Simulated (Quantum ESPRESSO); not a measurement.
# MgS (Niningerite): modes at Γ and the response to a field, part 2 of 4

Aim: the zone-centre modes of MgS (Niningerite).

Quantum ESPRESSO 7.5; DFT LDA, scalar-relativistic, plane waves, PseudoDojo norm-conserving pseudopotentials.

So far. Step 2 (A probe with smearing): A gap of 2.6 eV opens on this mesh, so the crystal is taken as an insulator; the start stands at -3.1 GPa. Step 4 (Ground state): The cell stands at -0.0030 GPa, close enough for phonons.

### 5. Zone-centre response

At q = 0 one unit cell holds all displacements; symmetry groups them into irreducible representations that are solved one by one. The response to a field gives ε∞ and the Born charges, which polar modes need.

Contents of ph.in:

```
phonons
&inputph
   prefix = 'x'
   outdir = './tmp'
   fildyn = 'g.dyn'
   tr2_ph = 1.0d-18
   epsil = .true.
/
0.000000000000 0.000000000000 0.000000000000
```

Started as:

```
$ OMP_NUM_THREADS=1 mpirun -n 4 ph.x -nk 4 -in ph.in > ph.out
```

What it wrote:

```text
[banners, grids, parts of the stress and lines that vanish by symmetry left out]
[banner, memory and clock lines left out]
Program PHONON v.7.5

     ./tmp/x.save/

     IMPORTANT: XC functional enforced from input :
     Exchange-correlation= PW
                           (   1   4   0   0   0   0   0)
     Any further DFT definition will be discarded
     Please, verify this is what you really want

     G-vector sticks info

     Reading collected, re-writing distributed wavefunctions in ./tmp/

     Number and degeneracy of irreps per q-point
       N         xq(1)         xq(2)         xq(3)   N irreps
       1   0.000000000   0.000000000   0.000000000       2
        3   3

     Calculation of q =    0.0000000   0.0000000   0.0000000

     phonons

     bravais-lattice index     =            0
     lattice parameter (alat)  =       6.8572  a.u.
     unit-cell volume          =     227.9961 (a.u.)^3
     number of atoms/cell      =            2
     number of atomic types    =            2
     kinetic-energy cut-off    =      92.0000  Ry
     charge density cut-off    =     368.0000  Ry
     convergence threshold     =      1.0E-18
     beta                      =       0.7000
     number of iterations used =            4
     Exchange-correlation= PW
                           (   1   4   0   0   0   0   0)

     celldm(1)=    6.85721  celldm(2)=    0.00000  celldm(3)=    0.00000
     celldm(4)=    0.00000  celldm(5)=    0.00000  celldm(6)=    0.00000

     crystal axes: (cart. coord. in units of alat)
               a(1) = ( -0.7071  0.0000  0.7071 )
               a(2) = (  0.0000  0.7071  0.7071 )
               a(3) = ( -0.7071  0.7071  0.0000 )

     reciprocal axes: (cart. coord. in units 2 pi/alat)
               b(1) = ( -0.7071 -0.7071  0.7071 )
               b(2) = (  0.7071  0.7071  0.7071 )
               b(3) = ( -0.7071  0.7071 -0.7071 )

     Atoms inside the unit cell:

     Cartesian axes

     site n.  atom      mass           positions (alat units)
        1  Mg     24.3050   tau(    1) = (    0.00000    0.00000    0.00000  )
        2  S      32.0600   tau(    2) = (   -0.70711    0.70711    0.70711  )

     Computing dynamical matrix for
                    q = (   0.0000000   0.0000000   0.0000000 )

     49 Sym.Ops. (with q -> -q+G )

     G cutoff =  438.3117  (  27317 G-vectors)     FFT grid: ( 45, 45, 45)
     number of k points=    29
                       cart. coord. in units 2pi/alat
        k(    1) = (   0.0000000   0.0000000   0.0000000), wk =   0.0039062
        k(    2) = (  -0.0883883   0.0883883  -0.0883883), wk =   0.0312500
        k(    3) = (  -0.1767767   0.1767767  -0.1767767), wk =   0.0312500
        [... further k-points left out ...]

     PseudoPot. # 1 for Mg read from file:
     ./pseudo/Mg.upf
     Pseudo is Norm-conserving, Zval = 10.0
     Using radial grid of 1510 points,  4 beta functions with:
                l(1) =   0
                l(2) =   0
                l(3) =   1
                l(4) =   1

     PseudoPot. # 2 for S  read from file:
     ./pseudo/S.upf
     Pseudo is Norm-conserving + core correction, Zval =  6.0
     Using radial grid of 1132 points,  6 beta functions with:
                l(1) =   0
                l(2) =   0
                l(3) =   1
                l(4) =   1
                l(5) =   2
                l(6) =   2

     Mode symmetry, O_h (m-3m)  point group:

     Electric field:
     Dielectric constant
     Born effective charges as d Force / d E

     Atomic displacements:
     There are    2 irreducible representations

     Representation     1      3 modes -  To be done

     Representation     2      3 modes -  To be done

     Alpha used in Ewald sum =   2.8000

     Electric Fields Calculation

      iter #   1   av.it.:   6.9
      thresh= 1.000E-02 alpha_mix =  0.700 |ddv_scf|^2 =  1.782E-07

      iter #   2   av.it.:  12.4
      thresh= 4.221E-05 alpha_mix =  0.700 |ddv_scf|^2 =  2.157E-08

      iter #   3   av.it.:  12.2
      thresh= 1.469E-05 alpha_mix =  0.700 |ddv_scf|^2 =  7.660E-11

      iter #   4   av.it.:  12.4
      thresh= 8.752E-07 alpha_mix =  0.700 |ddv_scf|^2 =  5.846E-13

      iter #   5   av.it.:  12.3
      thresh= 7.646E-08 alpha_mix =  0.700 |ddv_scf|^2 =  1.439E-14

      iter #   6   av.it.:  12.5
      thresh= 1.200E-08 alpha_mix =  0.700 |ddv_scf|^2 =  2.145E-17

      iter #   7   av.it.:  13.2
      thresh= 4.632E-10 alpha_mix =  0.700 |ddv_scf|^2 =  2.517E-19

     End of electric fields calculation

          Dielectric constant in cartesian axis

          (       5.647373184      -0.000000000       0.000000000 )
          (       0.000000000       5.647373184       0.000000000 )
          (      -0.000000000      -0.000000000       5.647373184 )

          Effective charges (d Force / dE) in cartesian axis without acoustic sum rule applied (asr)

           atom    1  Mg    Mean Z*:        2.30172
      Ex  (        2.30172        0.00000        0.00000 )
      Ey  (        0.00000        2.30172        0.00000 )
      Ez  (       -0.00000        0.00000        2.30172 )
           atom    2  S     Mean Z*:       -2.31409
      Ex  (       -2.31409       -0.00000       -0.00000 )
      Ey  (       -0.00000       -2.31409        0.00000 )
      Ez  (       -0.00000        0.00000       -2.31409 )

          Effective charges Sum: Mean:       -0.01238
             -0.01238       -0.00000       -0.00000
             -0.00000       -0.01238        0.00000
             -0.00000        0.00000       -0.01238

          Effective charges (d Force / dE) in cartesian axis with asr applied:
           atom    1  Mg    Mean Z*:        2.30790
      E*x (        2.30790        0.00000        0.00000 )
      E*y (        0.00000        2.30790       -0.00000 )
      E*z (        0.00000       -0.00000        2.30790 )
           atom    2  S     Mean Z*:       -2.30790
      E*x (       -2.30790       -0.00000       -0.00000 )
      E*y (       -0.00000       -2.30790        0.00000 )
      E*z (       -0.00000        0.00000       -2.30790 )

     Representation #   1 modes #   1   2   3

     Self-consistent Calculation

      iter #   1   av.it.:   6.7
      thresh= 1.000E-02 alpha_mix =  0.700 |ddv_scf|^2 =  1.189E-07

      iter #   2   av.it.:  12.8
      thresh= 3.449E-05 alpha_mix =  0.700 |ddv_scf|^2 =  1.274E-08

      iter #   3   av.it.:  12.7
      thresh= 1.129E-05 alpha_mix =  0.700 |ddv_scf|^2 =  1.364E-10

      iter #   4   av.it.:  12.5
      thresh= 1.168E-06 alpha_mix =  0.700 |ddv_scf|^2 =  2.730E-13

      iter #   5   av.it.:  13.0
      thresh= 5.225E-08 alpha_mix =  0.700 |ddv_scf|^2 =  6.624E-15

      iter #   6   av.it.:  13.0
      thresh= 8.138E-09 alpha_mix =  0.700 |ddv_scf|^2 =  1.418E-17

      iter #   7   av.it.:  13.4
      thresh= 3.766E-10 alpha_mix =  0.700 |ddv_scf|^2 =  2.001E-19

     End of self-consistent calculation

     Convergence has been achieved

     Representation #   2 modes #   4   5   6

     Self-consistent Calculation

      iter #   1   av.it.:   8.8
      thresh= 1.000E-02 alpha_mix =  0.700 |ddv_scf|^2 =  1.679E-06

      iter #   2   av.it.:  13.2
      thresh= 1.296E-04 alpha_mix =  0.700 |ddv_scf|^2 =  3.441E-08

      iter #   3   av.it.:  12.8
      thresh= 1.855E-05 alpha_mix =  0.700 |ddv_scf|^2 =  2.788E-09

      iter #   4   av.it.:  12.8
      thresh= 5.281E-06 alpha_mix =  0.700 |ddv_scf|^2 =  1.716E-11

      iter #   5   av.it.:  12.9
      thresh= 4.142E-07 alpha_mix =  0.700 |ddv_scf|^2 =  8.760E-14

      iter #   6   av.it.:  13.1
      thresh= 2.960E-08 alpha_mix =  0.700 |ddv_scf|^2 =  1.811E-16

      iter #   7   av.it.:  13.1
      thresh= 1.346E-09 alpha_mix =  0.700 |ddv_scf|^2 =  1.039E-17

      iter #   8   av.it.:  13.7
      thresh= 3.223E-10 alpha_mix =  0.700 |ddv_scf|^2 =  3.485E-21

     End of self-consistent calculation

     Convergence has been achieved

     Number of q in the star =    1
     List of q in the star:
          1   0.000000000   0.000000000   0.000000000

          Dielectric constant in cartesian axis

          (       5.647373184      -0.000000000       0.000000000 )
          (       0.000000000       5.647373184       0.000000000 )
          (      -0.000000000      -0.000000000       5.647373184 )

          Effective charges (d Force / dE) in cartesian axis without acoustic sum rule applied (asr)

           atom    1  Mg    Mean Z*:        2.30172
      Ex  (        2.30172        0.00000        0.00000 )
      Ey  (        0.00000        2.30172        0.00000 )
      Ez  (       -0.00000        0.00000        2.30172 )
           atom    2  S     Mean Z*:       -2.31409
      Ex  (       -2.31409       -0.00000       -0.00000 )
      Ey  (       -0.00000       -2.31409        0.00000 )
      Ez  (       -0.00000        0.00000       -2.31409 )

          Effective charges Sum: Mean:       -0.01238
             -0.01238       -0.00000       -0.00000
             -0.00000       -0.01238        0.00000
             -0.00000        0.00000       -0.01238

          Effective charges (d Force / dE) in cartesian axis with asr applied:
           atom    1  Mg    Mean Z*:        2.30790
      E*x (        2.30790        0.00000        0.00000 )
      E*y (        0.00000        2.30790       -0.00000 )
      E*z (        0.00000       -0.00000        2.30790 )
           atom    2  S     Mean Z*:       -2.30790
      E*x (       -2.30790       -0.00000       -0.00000 )
      E*y (       -0.00000       -2.30790        0.00000 )
      E*z (       -0.00000        0.00000       -2.30790 )

     Diagonalizing the dynamical matrix

     q = (    0.000000000   0.000000000   0.000000000 )

 **************************************************************************
     freq (    1) =       0.081207 [THz] =       2.708779 [cm-1]
     freq (    2) =       0.081207 [THz] =       2.708779 [cm-1]
     freq (    3) =       0.081207 [THz] =       2.708779 [cm-1]
     freq (    4) =       7.538247 [THz] =     251.448853 [cm-1]
     freq (    5) =       7.538247 [THz] =     251.448853 [cm-1]
     freq (    6) =       7.538247 [THz] =     251.448853 [cm-1]
 **************************************************************************

     Mode symmetry, O_h (m-3m)  point group:

     freq (   1-   3) =          2.7  [cm-1]   --> T_1u G_15  G_4- I
     freq (   4-   6) =        251.4  [cm-1]   --> T_1u G_15  G_4- I
```

Elapsed: 100 s, on 4 MPI ranks of Arm Neoverse V2, shared host; 6.6 min of CPU time.

This step gave:

```
miss of the charge sum rule                                       : 0.01237 e
largest acoustic frequency at the zone centre before the sum rule : 2.71 cm⁻¹
highest optical zone-centre mode (no LO-TO term)                  : 251.4 cm⁻¹
lowest optical zone-centre mode                                   : 251.4 cm⁻¹
mean high-frequency dielectric constant                           : 5.647
largest Born charge in size (third of the trace)                  : 2.314 e
```

Born charge (rows field, columns displacement), before the sum rule (e), principal values of the symmetric part by kind of site:

```tsv
atom	atoms with these values	low	middle	high	mean
Mg1	1	2.30	2.30	2.30	2.30
S2	1	-2.31	-2.31	-2.31	-2.31
```

In full for S2:

```
-2.31  0.00  0.00
 0.00 -2.31  0.00
 0.00  0.00 -2.31
```

High-frequency dielectric tensor:

```
5.65 0.00 0.00
0.00 5.65 0.00
0.00 0.00 5.65
```

The acoustic modes at Γ come out as far as 2.7 cm⁻¹ from zero, where they should vanish, a small numerical error; the Born charges miss their sum rule by 0.012 e, which is good.

### 6. Modes with the sum rule

A rigid shift of the crystal must cost nothing, but grids and finite bases break this; the acoustic sum rule is imposed before the matrix is diagonalised again. With Born charges the intensities follow, and the static dielectric tensor.

Contents of dynmat.in:

```
&input
   fildyn = 'g.dyn'
   asr = 'simple'
   fileig = 'dynmat.eig'
   lperm = .true.
/
```

Started as:

```
$ dynmat.x -in dynmat.in > dynmat.out
```

What it wrote:

```text
[banner, memory and clock lines left out]
Program DYNMAT v.7.5

     Reading Dynamical Matrix from file g.dyn
     ...Force constants read
     ...epsilon and Z* read
     A direction for q was not specified:TO-LO splitting will be absent

     Polarizability (A^3 units)
     multiply by 0.392292 for Clausius-Mossotti correction
        12.494777    0.000000   -0.000000
        -0.000000   12.494777   -0.000000
         0.000000    0.000000   12.494777

     IR activities are in (D/A)^2/amu units

# mode   [cm-1]    [THz]      IR
    1     -0.00   -0.0000    0.0000
    2     -0.00   -0.0000    0.0000
    3     -0.00   -0.0000    0.0000
    4    251.43    7.5376    8.8890
    5    251.43    7.5376    8.8890
    6    251.43    7.5376    8.8890

Electronic dielectric permittivity tensor (relative, adimensional)
         5.647373    0.000000   -0.000000
        -0.000000    5.647373   -0.000000
         0.000000    0.000000    5.647373

 ... with zone-center polar mode contributions
        14.524098    0.000000    0.000000
         0.000000   14.524098    0.000000
         0.000000    0.000000   14.524098
```

The job ended after 0.45 s (1 thread).

Read from the output:

```
mean static dielectric constant : 14.52
```

Unit eigenvectors of the mass-weighted matrix after the sum rule; no LO-TO term. The modes at Γ (shares of kinetic energy by element, %):

```tsv
mode	frequency (cm⁻¹)	symmetry	Mg %	S %
1	0.0	acoustic	43	57
2	0.0	acoustic	43	57
3	0.0	acoustic	43	57
4	251.4	T1u	57	43
5	251.4	T1u	57	43
6	251.4	T1u	57	43
```

Displacements in mode 5 (251.4 cm⁻¹), the largest set to 1:
```
Mg1  0.00  0.00  1.00
S2   0.00  0.00 -0.76
```

Degenerate modes summed, no LO-TO term. Lines of the infrared spectrum (strongest = 100):

```tsv
position (cm⁻¹)	lines merged	label	IR intensity, relative
251	3	T1u	100
```

Static dielectric tensor (ions relaxed, fixed cell):

```
14.52  0.00  0.00
 0.00 14.52  0.00
 0.00  0.00 14.52
```

The rule moves no optical mode by more than 0.1 cm⁻¹.

### 7. Modes along a direction of q (1 0 0)

A longitudinal polar mode sets up a macroscopic field that stiffens it; the term hangs on the direction from which q goes to zero.

Contents of dynmat.in:

```
&input
   fildyn = 'g.dyn'
   asr = 'simple'
   fileig = 'dynmat.eig'
   q(1) = 1.0
   q(2) = 0.0
   q(3) = 0.0
/
```

Started as:

```
$ dynmat.x -in dynmat.in > dynmat.out
```

What it wrote:

```text
[banner, memory and clock lines left out]
Program DYNMAT v.7.5

     Reading Dynamical Matrix from file g.dyn
     ...Force constants read
     ...epsilon and Z* read

     Polarizability (A^3 units)
     multiply by 0.392292 for Clausius-Mossotti correction
        12.494777    0.000000   -0.000000
        -0.000000   12.494777   -0.000000
         0.000000    0.000000   12.494777

     IR activities are in (D/A)^2/amu units

# mode   [cm-1]    [THz]      IR
    1     -0.00   -0.0000    0.0000
    2     -0.00   -0.0000    0.0000
    3      0.00    0.0000    0.0000
    4    251.43    7.5376    8.8890
    5    251.43    7.5376    8.8890
    6    403.21   12.0880    8.8890
```

Run time: 0.45 s. Hardware: 1 thread.

This step gave:

* highest mode moved by the LO-TO term: 403.2 cm⁻¹

Zone-centre frequencies as printed; negative means imaginary. Modes:

```tsv
mode	frequency (cm⁻¹)
1	0
2	0
3	0
4	251.4
5	251.4
6	403.2
```

The field moves one mode, from 251 to 403 cm⁻¹; the others stay.

### 8. Ground state, volume × 0.94

Bonds stiffen under compression, so frequencies follow the volume; the atoms are not relaxed anew.

Contents of scf.in:

```
&control
   calculation = 'scf'
   prefix = 'x'
   outdir = './tmp'
   pseudo_dir = './pseudo'
   tprnfor = .true.
   tstress = .true.
/
&system
   ibrav = 0
   nat = 2
   ntyp = 2
   ecutwfc = 92.0
   occupations = 'fixed'
   nbnd = 10
/
&electrons
   conv_thr = 1.0d-12
   mixing_beta = 0.7
   electron_maxstep = 100
/
ATOMIC_SPECIES
 Mg     24.3050  Mg.upf
 S      32.0600  S.upf
CELL_PARAMETERS angstrom
    -2.513484607    0.000000000    2.513484607
     0.000000000    2.513484607    2.513484607
    -2.513484607    2.513484607    0.000000000
ATOMIC_POSITIONS crystal
 Mg     0.000000000   0.000000000   0.000000000
 S      0.500000000   0.500000000   0.500000000
K_POINTS automatic
 8 8 8 0 0 0
```

Started as:

```
$ OMP_NUM_THREADS=1 mpirun -n 4 pw.x -nk 4 -in scf.in > scf.out
```

What it wrote:

```text
[banners, grids, parts of the stress and lines that vanish by symmetry left out]
[banner, memory and clock lines left out]
Program PWSCF v.7.5

[...]
kinetic-energy cutoff     =      92.0000  Ry
     charge density cutoff     =     368.0000  Ry
     scf convergence threshold =      1.0E-12
[...]
Exchange-correlation= SLA  PW   NOGX NOGC
                           (   1   4   0   0   0   0   0)
[...]
48 Sym. Ops., with inversion, found
[...]
number of k points=    29
[...]
End of self-consistent calculation
[...]
highest occupied, lowest unoccupied level (ev):     7.4301   10.2023
!    total energy              =    -140.89629900 Ry
[...]
convergence has been achieved in  11 iterations
[...]
atom    1 type  1   force =     0.00000000   -0.00000000    0.00000000
     atom    2 type  2   force =    -0.00000000   -0.00000000   -0.00000000
     Total force =     0.000000     Total SCF correction =     0.000000
[...]
total   stress  (Ry/bohr**3)                   (kbar)     P=       58.28
[...]
XML data file, charge density, pseudopotentials, collected wavefunctions
```

Run time: 6 s. Hardware: 4 MPI ranks.

This step gave:

| Quantity | Value |
| --- | --- |
| volume per atom | 15.88 Å³ |
| pressure | 5.828 GPa |
| gap on the k-mesh | 2.772 eV |

(Part 2 of 4 ends here.)

[Host names and launcher messages were left out of these logs when they were recorded.]

[Logs are printed without paths, hosts, clocks, repeated set-up lines and the standing remarks that a program may print on its own settings, such as how far it seeks lower states.]

[Hosts, paths, dates, database ids (printed as entryN), source tags and the programs' standing remarks are cut or masked in the printed files.]
